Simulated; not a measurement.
# Ti2CF2 MXene bilayer (AB) in a perpendicular field, part 2 of 4

What dipole does a perpendicular field induce in the Ti2CF2 MXene bilayer (AB)? A positive field points along +c.

Plane-wave DFT, r2SCAN-D4, built-in PAW.

So far. Step 2 (Relaxation): The lattice constant a goes from 3.100 to 3.033 Å.

## 3. Single point, field 0

A sawtooth potential applies the field, turning back in the middle of the vacuum. With the dipole correction the typed value is the field outside the slab. The induced dipole is small, so the SCF threshold is tight.

The cell differs from the one that the last finished run ended in (c 53.551 → 30.398 Å).

The input, input.yaml:

```yaml
crystal:
  lattice:
    - [3.0332937659, 0.0, 0.0]
    - [-1.516646883, 2.6269094584, 0.0]
    - [0.0, 0.0, 30.3982091525]
  atoms:
    - { symbol: F, position: [0.3333333333, 0.6666666667, 0.2960700729] }
    - { symbol: Ti, position: [0.6666666667, 0.3333333333, 0.3366911709] }
    - { symbol: C, position: [0.0, 0.0, 0.3740897658] }
    - { symbol: Ti, position: [0.3333333333, 0.6666666667, 0.4114708837] }
    - { symbol: F, position: [0.6666666667, 0.3333333333, 0.4520433514] }
    - { symbol: F, position: [0.6666666667, 0.3333333333, 0.5479566488] }
    - { symbol: Ti, position: [0.0, 0.0, 0.5885291164] }
    - { symbol: C, position: [0.3333333333, 0.6666666667, 0.625910234] }
    - { symbol: Ti, position: [0.6666666667, 0.3333333333, 0.6633088289] }
    - { symbol: F, position: [0.0, 0.0, 0.7039299271] }
kpoints:
  mp_grid: { grid: [18, 18, 1] }
  band_path:
    path: [[0, 0, 0], [0.5, 0, 0], [0.33333333, 0.33333333, 0], [0, 0, 0]]
    npoints: 16
hamiltonian:
  xc: r2scan
  dispersion: d4
scf:
  occupations: { method: fermi_dirac, width: 0.05 }
  convergence: { dr2_threshold: 1.0e-10 }
efield:
  axis: 3
  dipole_correction: true
  ramp_position: 0.97
  ramp_width: 0.06
  amplitude: 0
output:
  dos: { projected: true, e_range: [-6, 5] }
  bader: true
  write_potential: true
  write_density: true
  volumetric_format: npy
  elf: true
```

Launch:

```
$ dft run input.yaml --threads 4 --pin off --max-ram 12288MiB --backend cpu --events-out ev --progress --plain --runs-dir out
```

Numbers of over 12 decimals in the logs are rounded to 6 here.

Log:

```text
[...]
Crystal: 10 atoms, lattice volume = 242.219 Å³
Basis set: ecut = 500 eV, 6267 PW (Γ), exchange–correlation on 96×96×900 points (64 copies of the dense FFT grid, shifted against one another)
Bands: 52, of which v1, the nominal top of the filled ones, is band 42 counted from 1 (41 counted from 0)
Symmetry: 6 space group operations
k-points: 37 of 324 (time reversal used)
[...]
SCF iter   1: F=—  HF=-13772.712765 eV  |F-HF|=—  |Δ(HF+E_count)|=         —  Δρ=1.15e-2  dr2=3.25e-1  dr2_τ=5.52e-1  ethr=1.77e-3  p=-0.000 e·Å  D=-1.45e-9 V/Å  ΔV_dip=0.00 eV  dr2_dipole=3.86e-7  V_vac-E_F(+/−)=4.63/4.63 eV  ⟨swp⟩=6.7  Hψ=8141  notcnv=0
efield: sawtooth ramp at fractional position 0.9700 (set: `efield.ramp_position`, or a place that a band, a saddle search or an elastic batch's reference lends), width 0.0600; the density the first Hamiltonian is built on has a dipole p = -0.000 e·Å; the dipole correction subtracts the counter field D = -1.45e-9 V/Å, which shifts the + side's vacuum level by +0.00 eV against the − side's; the planar-averaged density in the ramp window peaks in size at 3.2e-5 e/Å³
[...]
SCF iter   2: F=—  HF=-13773.029126 eV  |F-HF|=—  |Δ(HF+E_count)|=   3.16e-1  Δρ=1.29e-2  dr2=3.95e-1  dr2_τ=3.67e-2  ethr=3.87e-4  p=-0.000 e·Å  D=-3.32e-5 V/Å  ΔV_dip=0.00 eV  dr2_dipole=2.65e-6  V_vac-E_F(+/−)=4.52/4.52 eV  ⟨swp⟩=3.4  Hψ=4329  notcnv=0  defer=98
[...]
SCF iter  11: F=-13772.939734 eV  HF=-13772.939734 eV  |F-HF|=1.99e-9  |Δ(HF+E_count)|=   1.36e-9  Δρ=1.08e-7  dr2=2.58e-11  dr2_τ=3.41e-12  ethr=1.00e-12  p=-0.000 e·Å  D=-4.82e-8 V/Å  ΔV_dip=0.00 eV  dr2_dipole=4.45e-15  V_vac-E_F(+/−)=4.64/4.64 eV  ⟨swp⟩=8.3  Hψ=5868  notcnv=0
SCF 1 converged in 11 iterations: F = -13772.939734 eV  dr2 = 2.58e-11
[...]
NSCF: frozen V_eff on 49 k-points
efield: sawtooth ramp at fractional position 0.9700 (kept from the solve that this one continues, or follows in the run), width 0.0600; the density the first Hamiltonian is built on has a dipole p = -0.000 e·Å; the dipole correction subtracts the counter field D = -4.82e-8 V/Å, which shifts the + side's vacuum level by +0.00 eV against the − side's; the planar-averaged density in the ramp window peaks in size at 2.1e-6 e/Å³
[...]
SCF converged after 11 iterations
Free energy (F): -13772.939734 eV
[...]
Internal energy: -13772.912479 eV  (E = F + TS)
E sigma→0 (E₀):  -13772.926106 eV
Entropy (-TS):   -0.027255 eV (-2.726 meV/atom)
Fermi energy:    2.951294 eV
Dipole field:    D = -0.000000 V/Å  (p = -0.000000 e·Å, saw-weighted, corrected)
Work function:   Φ+ = 4.6360 eV   Φ− = 4.6360 eV
Levels:          The Fermi level and band energies are counted from a zero that moves with the ramp; work functions are not
[...]
--- Band table (eV; the first three rows and the last of 37) ---
  k-point 0: bands = [... 38 lower, 0.0484, 0.0484, 2.9002, 2.9002, 2.9003, 2.9003, 3.1927, 3.2041, ... 6 higher]
  k-point 1: bands = [... 38 lower, 0.0188, 0.0226, 2.8465, 2.8469, 2.9585, 2.9588, 3.2244, 3.2364, ... 6 higher]
  k-point 2: bands = [... 38 lower, -0.0467, -0.0435, 2.6625, 2.6641, 3.1236, 3.1243, 3.3473, 3.3614, ... 6 higher]
  k-point 36: bands = [... 38 lower, -0.8440, -0.8440, 3.3742, 3.3742, 4.0094, 4.0192, 4.0192, 4.0361, ... 6 higher]
--- Bader charges: 10 sites ---
  site symbol  charge [e]  shift [e]
     0      F     -0.7868     0.0002
     1     Ti      1.7992     0.0000
     2      C     -2.0247     0.0004
     3     Ti      1.7990     0.0000
     4      F     -0.7867     0.0002
     5      F     -0.7867     0.0002
     6     Ti      1.7991     0.0000
     7      C     -2.0247     0.0004
     8     Ti      1.7992     0.0000
     9      F     -0.7868     0.0002
  estimated error of the sums over rays = 5.9e-4 e
```

Elapsed: 50 s, on 4 threads of Intel Xeon Platinum 8375C at 2.90GHz (Ice Lake), shared host; peak memory 1.5 GiB; 3.3 min of CPU time.

This step gave:

```
energy at zero smearing   : -13772.9261 eV
work function, upper face : 4.636 eV
dipole along the normal   : -1.74e-7 e·Å
```

Running mean over a fixed 2.6 Å (it still follows the layers) of the planar mean; the ramp of the sawtooth is left out. Table of electron's electrostatic potential energy less the Fermi level by z:

```csv
z (Å),electron's electrostatic potential energy less the Fermi level (eV)
4,4.64
5,4.64
6,4.63
7,4.52
8,1.42
9,-4.37
10,-9.49
11,-10.8
12,-10.5
13,-8.61
14,-2.65
15,2.01
16,-0.326
17,-6.58
18,-10.2
19,-11.0
20,-10.2
21,-6.88
22,-0.552
23,3.89
24,4.63
25,4.64
26,4.64
27,4.64
```

The density of states has structure finer than the step of the table below, so its rows give means over 0.25 eV, whole bins alone (the curve runs from -6 to 1.39 eV). Peaks (eV: height): -4.920: 10.5, -4.100: 7.74, -3.960: 19.4, -3.820: 19.3, -3.270: 7.15, 0.010: 6.50.

Density of states against energy, zero at the Fermi level; means over each step:

```csv
energy (eV),density of states (states/eV a cell)
-5.50,0
-5.25,0.292
-5.00,6.64
-4.75,3.26
-4.50,2.72
-4.25,3.56
-4.00,9.93
-3.75,8.67
-3.50,3.64
-3.25,5.06
-3.00,2.01
-2.75,0
-2.50,0
-2.25,0
-2.00,0
-1.75,1.00
-1.50,1.54
-1.25,1.79
-1.00,2.00
-0.75,2.28
-0.50,3.03
-0.25,2.55
0.00,3.76
0.25,3.35
0.50,2.99
0.75,2.99
1.00,3.34
1.25,3.19
```

Projected DOS per atom over height of the atomic layer and energy from the Fermi level. Layers: F Ti C Ti F F Ti C Ti F from below.

Ten even steps from '0' (0.00 states/eV) to '9' (3.08 states/eV), each cell a mean:
```
0202002020
0202002020
0202002020
0202002020
0101001010
0202002020
0101001010
0101001010
0101001010
0000000000
0000000000
0000000000
0000000000
0131001310
0131001310
0393003930
0141001410
0020000200
0141001410
0020000200
0000000000
0000000000
```
Columns: height of the atomic layer (Å) from 9 to 21.4 (not evenly spaced); rows upwards: energy from the Fermi level (eV) from -5.96 to 1.33.

Electronic bands along the path, in eV, zero at the Fermi level:

```csv
point,band 39,band 40,band 41,band 42,band 43,band 44,band 45,band 46
Γ,-2.90,-2.90,-0.05,-0.05,-0.05,-0.05,0.24,0.25
halfway,-3.18,-3.18,-1.04,-1.03,0.90,0.90,0.98,1.00
M,-3.25,-3.25,-1.85,-1.84,1.66,1.66,1.99,1.99
halfway,-3.79,-3.79,-0.78,-0.78,1.39,1.40,1.65,1.65
K,-3.80,-3.80,0.42,0.42,1.06,1.07,1.07,1.08
halfway,-3.62,-3.62,-0.28,-0.26,-0.12,-0.11,1.56,1.57
Γ,-2.90,-2.90,-0.05,-0.05,-0.05,-0.05,0.24,0.25
```

Valence density in the ca plane at fractional y = 0.667, with atoms of F and Ti and C within 0.2 Å of it. It is the smooth field of the valence electrons, not physical close to the nuclei.

Ten steps, logarithmic in the rise over the least value, from '0' (0.0 e/Å³) to '9' (8.8 e/Å³), each cell a mean:
```
44443322332100013333443333443333100000000000
44443322333100013433443333443333100000000000
33333333222100012222333443332222100000000000
22335775311000001111234554321111000000000000
22247998410000000011245665421100000000000000
22247998410000000011245665421100000000000000
22336886311000000111235555321110000000000000
33333443221000011222333443332222100000000000
```
Columns run along c (16.0 Å, from fractional 0.34 to 0.87 of the cell), rows up along a (3.0 Å). Atoms in or near the plane, at fractional coordinates: Ti at (0.41, 0.33), C at (0.63, 0.33).

Electrostatic potential energy in the ca plane at fractional y = 0.667, with atoms of F and Ti and C within 0.2 Å of it. With pseudopotentials it is smooth inside the atoms' cores, unlike the true potential.

Ten even steps from '0' (-34 eV) to '9' (8 eV), each cell a mean:
```
99999999999999999999986556788888899999999886
99999999999999999999986556788888889999999886
99999999999999999999987667887656889999999987
99999999999999999997458888874112689999999988
99999999999999999981006888861000379999999998
99999999999999999981006888861000378999999998
99999999999999999996248888874101589999999998
99999999999999999999987777887556789999999987
```
Columns run along c (16.0 Å, from fractional 0.05 to 0.58 of the cell; values clipped at the 3rd and 97th percentile), rows up along a (3.0 Å). Atoms in or near the plane, at fractional coordinates: F at (0.30, 0.33), Ti at (0.41, 0.33).

ELF in the ca plane at fractional y = 0.667, with atoms of F and Ti and C within 0.2 Å of it. It is the smooth field of the valence electrons, not physical close to the nuclei.

Ten even steps from '0' (0.00) to '9' (0.80), each cell a mean:
```
00000000000000000001224887311576300147631222
00000000000000000001224897412576300147731221
00000000000000135521124763211244200024420124
00000000000001489983014424674111000001101369
00000000000002699797113226447300000000003799
00000000000002699797213127337300000000003798
00000000000002589994114424775100000000001379
00000000000000246631114753221233100024310125
```
Columns run along c (16.0 Å, from fractional 0.09 to 0.62 of the cell), rows up along a (3.0 Å). Atoms in or near the plane, at fractional coordinates: F at (0.30, 0.33), Ti at (0.41, 0.33).

The work function of the upper face is 4.64 eV.

## 4. Atoms held, field 0.05 V/Å

Changes to input.yaml since step 3:

```diff
@@ -32,6 +32,4 @@
   ramp_width: 0.06
-  amplitude: 0
+  amplitude: 0.05
 output:
-  dos: { projected: true, e_range: [-6, 5] }
-  bader: true
   write_potential: true
@@ -39,2 +37 @@
   volumetric_format: npy
-  elf: true
```

Log:

```text
[...]
Crystal: 10 atoms, lattice volume = 242.219 Å³
Basis set: ecut = 500 eV, 6267 PW (Γ), exchange–correlation on 96×96×900 points (64 copies of the dense FFT grid, shifted against one another)
Bands: 52, of which v1, the nominal top of the filled ones, is band 42 counted from 1 (41 counted from 0)
Symmetry: 6 space group operations
k-points: 37 of 324 (time reversal used)
[...]
k-point 0: bands = [... 38 lower, 0.0489, 0.0489, 2.8993, 2.8993, 2.9012, 2.9012, 3.1925, 3.2043, ... 6 higher]
  k-point 1: bands = [... 38 lower, 0.0184, 0.0230, 2.8456, 2.8477, 2.9576, 2.9596, 3.2242, 3.2366, ... 6 higher]
  k-point 2: bands = [... 38 lower, -0.0472, -0.0431, 2.6618, 2.6647, 3.1229, 3.1250, 3.3470, 3.3616, ... 6 higher]
  k-point 36: bands = [... 38 lower, -0.8451, -0.8429, 3.3724, 3.3760, 4.0093, 4.0180, 4.0203, 4.0361, ... 6 higher]
[key lines of the parts left out:]
SCF converged after 11 iterations
Free energy (F): -13772.940426 eV
Fermi energy:    2.951273 eV
Dipole field:    D = 0.020666 V/Å  (p = 0.027664 e·Å, saw-weighted, corrected)
```

Wall time 29 s (4 threads); peak memory 1.5 GiB; 1.9 min of CPU time.

The dipole is 0.0277 e·Å.

## 5. Single point, field -0.05 V/Å

Changes to input.yaml since step 4:

```diff
@@ -32,3 +32,3 @@
   ramp_width: 0.06
-  amplitude: 0.05
+  amplitude: -0.05
 output:
```

Log:

```text
[...]
Crystal: 10 atoms, lattice volume = 242.219 Å³
Basis set: ecut = 500 eV, 6267 PW (Γ), exchange–correlation on 96×96×900 points (64 copies of the dense FFT grid, shifted against one another)
Bands: 52, of which v1, the nominal top of the filled ones, is band 42 counted from 1 (41 counted from 0)
Symmetry: 6 space group operations
k-points: 37 of 324 (time reversal used)
[...]
k-point 0: bands = [... 38 lower, 0.0489, 0.0489, 2.8993, 2.8993, 2.9012, 2.9012, 3.1925, 3.2043, ... 6 higher]
  k-point 1: bands = [... 38 lower, 0.0184, 0.0230, 2.8456, 2.8477, 2.9576, 2.9596, 3.2242, 3.2366, ... 6 higher]
  k-point 2: bands = [... 38 lower, -0.0472, -0.0431, 2.6618, 2.6647, 3.1229, 3.1250, 3.3470, 3.3616, ... 6 higher]
  k-point 36: bands = [... 38 lower, -0.8451, -0.8429, 3.3724, 3.3760, 4.0093, 4.0180, 4.0203, 4.0361, ... 6 higher]
[key lines of the parts left out:]
SCF converged after 11 iterations
Free energy (F): -13772.940426 eV
Fermi energy:    2.951274 eV
Dipole field:    D = -0.020667 V/Å  (p = -0.027664 e·Å, saw-weighted, corrected)
```

Run time: 30 s. Hardware: 4 threads; peak memory 1.5 GiB.

The dipole is -0.0277 e·Å.

## 6. Atoms held, field 0.1 V/Å

Changes to input.yaml since step 5:

```diff
@@ -30,5 +30,5 @@
   dipole_correction: true
-  ramp_position: 0.97
-  ramp_width: 0.06
-  amplitude: -0.05
+  ramp_position: 0.9431
+  ramp_width: 0.1138
+  amplitude: 0.1
 output:
```

Log:

```text
[...]
Crystal: 10 atoms, lattice volume = 242.219 Å³
Basis set: ecut = 500 eV, 6267 PW (Γ), exchange–correlation on 96×96×900 points (64 copies of the dense FFT grid, shifted against one another)
Bands: 52, of which v1, the nominal top of the filled ones, is band 42 counted from 1 (41 counted from 0)
Symmetry: 6 space group operations
k-points: 37 of 324 (time reversal used)
[...]
k-point 0: bands = [... 38 lower, 0.0499, 0.0499, 2.8983, 2.8983, 2.9021, 2.9021, 3.1918, 3.2049, ... 6 higher]
  k-point 1: bands = [... 38 lower, 0.0173, 0.0240, 2.8445, 2.8487, 2.9566, 2.9605, 3.2235, 3.2371, ... 6 higher]
  k-point 2: bands = [... 38 lower, -0.0482, -0.0422, 2.6606, 2.6657, 3.1219, 3.1259, 3.3464, 3.3620, ... 6 higher]
  k-point 36: bands = [... 38 lower, -0.8462, -0.8419, 3.3706, 3.3777, 4.0091, 4.0168, 4.0214, 4.0362, ... 6 higher]
[key lines of the parts left out:]
SCF converged after 12 iterations
Free energy (F): -13772.942500 eV
Fermi energy:    2.951201 eV
Dipole field:    D = 0.041333 V/Å  (p = 0.055328 e·Å, saw-weighted, corrected)
```

The job ended after 30 s (4 threads; peak memory 1.5 GiB).

The dipole is 0.0553 e·Å.

## 7. Single point, field 0.2 V/Å

Changes to input.yaml since step 6:

```diff
@@ -32,3 +32,3 @@
   ramp_width: 0.1138
-  amplitude: 0.1
+  amplitude: 0.2
 output:
```

Log:

```text
[...]
Crystal: 10 atoms, lattice volume = 242.219 Å³
Basis set: ecut = 500 eV, 6267 PW (Γ), exchange–correlation on 96×96×900 points (64 copies of the dense FFT grid, shifted against one another)
Bands: 52, of which v1, the nominal top of the filled ones, is band 42 counted from 1 (41 counted from 0)
Symmetry: 6 space group operations
k-points: 37 of 324 (time reversal used)
[...]
k-point 0: bands = [... 38 lower, 0.0523, 0.0523, 2.8961, 2.8961, 2.9038, 2.9038, 3.1894, 3.2067, ... 6 higher]
  k-point 1: bands = [... 38 lower, 0.0145, 0.0263, 2.8421, 2.8505, 2.9544, 2.9622, 3.2212, 3.2389, ... 6 higher]
  k-point 2: bands = [... 38 lower, -0.0507, -0.0402, 2.6579, 2.6678, 3.1196, 3.1276, 3.3443, 3.3636, ... 6 higher]
  k-point 36: bands = [... 38 lower, -0.8487, -0.8400, 3.3667, 3.3809, 4.0080, 4.0143, 4.0233, 4.0367, ... 6 higher]
[key lines of the parts left out:]
SCF converged after 12 iterations
Free energy (F): -13772.950800 eV
Fermi energy:    2.950917 eV
Dipole field:    D = 0.082671 V/Å  (p = 0.110663 e·Å, saw-weighted, corrected)
```

Elapsed: 32 s, on 4 threads; peak memory 1.5 GiB; 2.1 min of CPU time.

The dipole is 0.111 e·Å.

## 8. Atoms held, field 0.3 V/Å

Changes to input.yaml since step 7:

```diff
@@ -30,6 +30,8 @@
   dipole_correction: true
-  ramp_position: 0.9431
-  ramp_width: 0.1138
-  amplitude: 0.2
+  ramp_position: 0.9407
+  ramp_width: 0.1185
+  amplitude: 0.3
 output:
+  dos: { projected: true, e_range: [-6, 5] }
+  bader: true
   write_potential: true
@@ -37 +39,2 @@
   volumetric_format: npy
+  elf: true
```

Log:

```text
[...]
Crystal: 10 atoms, lattice volume = 242.219 Å³
Basis set: ecut = 500 eV, 6267 PW (Γ), exchange–correlation on 96×96×900 points (64 copies of the dense FFT grid, shifted against one another)
Bands: 52, of which v1, the nominal top of the filled ones, is band 42 counted from 1 (41 counted from 0)
Symmetry: 6 space group operations
k-points: 37 of 324 (time reversal used)
[...]
--- Bader charges: 10 sites ---
  site symbol  charge [e]  shift [e]
     0      F     -0.7924     0.0002
     1     Ti      1.7919     0.0000
     2      C     -2.0250     0.0004
     3     Ti      1.7990     0.0000
     4      F     -0.7867     0.0002
     5      F     -0.7868     0.0002
     6     Ti      1.7991     0.0000
     7      C     -2.0245     0.0004
     8     Ti      1.8063     0.0000
     9      F     -0.7810     0.0002
  estimated error of the sums over rays = 5.9e-4 e
[key lines of the parts left out:]
SCF converged after 13 iterations
Free energy (F): -13772.964632 eV
Fermi energy:    2.950707 eV
Dipole field:    D = 0.124003 V/Å  (p = 0.165989 e·Å, saw-weighted, corrected)
```

The job ended after 52 s (4 threads; peak memory 1.5 GiB; 3.4 min of CPU time).

The dipole is 0.166 e·Å.

(Part 2 of 4 ends here.)

[Logs are printed without paths, hosts, clocks, repeated set-up lines and the standing remarks that a program may print on its own settings, such as how far it seeks lower states.]

[Hosts, paths, dates, database ids (printed as entryN), source tags and the programs' standing remarks are cut or masked in the printed files.]

[Maps of the electrostatic potential energy from the program leave out the sawtooth potential of an applied field or a dipole correction, so their vacuum need not be flat; planar profiles and work functions include it.]

[The density of states shown here was stored with 400 of the rows of the run's finer table, so its peaks can read low, often by over a quarter, or be missed, and its means over a window can be off by a tenth or more.]
